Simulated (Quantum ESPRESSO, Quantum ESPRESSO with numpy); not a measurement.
## Zn3CdTe4 (ordered alloy, x = 0.75, cubic ordering, run in its primitive cell, cell built by hand): Seebeck coefficient, 600 K against p-type doping, fitted and tested on a withheld row

The structure was built from a prototype and need not be the compound's stable phase.

System: Zn3CdTe4 (ordered alloy, x = 0.75, cubic ordering, run in its primitive cell, cell built by hand), 3 Zn, 1 Cd and 4 Te in the cell, space group P-43m. Cell as run: a = 6.176, b = 6.176, c = 6.176 Å, angles 90.0, 90.0, 90.0°, 8 atoms.

Method: DFT PBEsol, scalar-relativistic, plane waves, GBRV ultrasoft pseudopotentials (Quantum ESPRESSO 7.5). Settings shared by all rows: cutoff 45 Ry. The valence top is 3-fold degenerate, so holes have several branches whose masses depend on direction. Spin–orbit coupling, left out here, would split a branch off, which lowers the hole density of states and the p-type Seebeck coefficient. Semilocal functionals usually give gaps that are too small, and light masses that are too light along with them. Spin–orbit coupling is left out, which can shift and split bands of the heavier elements.

Mean of the diagonal.

The table, with one value held back:

| p-type doping (cm⁻³) | Seebeck coefficient, 600 K (μV/K) |
| --- | --- |
| 1.000e17 | 846.6 |
| 1.000e18 | ? |
| 3.000e18 | 554.6 |
| 1.000e19 | 451.3 |
| 3.000e19 | 357.9 |
| 1.000e20 | 258.4 |
| 3.000e20 | 176.9 |
| 1.000e21 | 110.0 |

What Seebeck coefficient, 600 K should the row at p-type doping = 1.000e18 cm⁻³ hold? Fit a suitable law to the other rows.

**Law.** For a non-degenerate semiconductor the Seebeck coefficient moves by (k/e) ln 10 = 198 μV/K for each decade of carriers, a straight line in log10 n. Only rows with |S| over 200 μV/K (a picked bound, near the onset of degeneracy) and past any maximum of |S| are used. In symbols, S = c0 + c1 log10 n, with Seebeck coefficient, 600 K in μV/K.

**Fit.** Least squares on 5 rows: the means are 18.7908 for log10 n and 493.76 for the value; the sums about the means are Sxx = 5.28223 and Sxy = -1037.66. So c1 = Sxy/Sxx = -196.444 and c0 = 493.76 − c1 × 18.7908 = 4185.1.

| p-type doping (cm⁻³) | log10 n | computed | fit | computed − fit |
| --- | --- | --- | --- | --- |
| 1.000e17 | 17 | 846.6 | 845.55 | 1.05 |
| 3.000e18 | 18.477 | 554.6 | 555.40 | -0.80 |
| 1.000e19 | 19 | 451.3 | 452.66 | -1.36 |
| 3.000e19 | 19.477 | 357.9 | 358.96 | -1.06 |
| 1.000e20 | 20 | 258.4 | 256.22 | 2.18 |

The slope is -196 μV/K a decade, 99 % of the non-degenerate 198.

**Prediction.** At p-type doping = 1.000e18 cm⁻³, log10 n = 18, so the law predicts 649.11 μV/K. The computed value is 649.2 μV/K, 0.09 above the prediction (under 0.1 % of it). The row lies between fitted rows, so this is an interpolation. The miss is smaller than the rms residual of the fit, 1.38.

Measured cost of this study's runs, whether or not they are used above (Quantum ESPRESSO's pw.x, PBEsol, Zn3CdTe4, 8 atoms, cutoff 45 Ry), all on 4 MPI ranks of Arm Neoverse V1, shared host:

| run | k-mesh | dense mesh | runs | wall time |
| --- | --- | --- | --- | --- |
| SCF | 4×4×4 | – | 2 | 50 s each |
| cell relaxation | 4×4×4 | – | 1 | 7 min |
| states at fixed density | 8×8×8 | 8×8×8 | 1 | 100 s |
| bands at fixed density | – | – | 2 | 2.4 to 8.3 min each |

Each time is that of one step. Some steps read the files of earlier runs, which need not all be listed here.

[Hosts, paths, dates, database ids (printed as entryN), source tags and the programs' standing remarks are cut or masked in the printed files.]
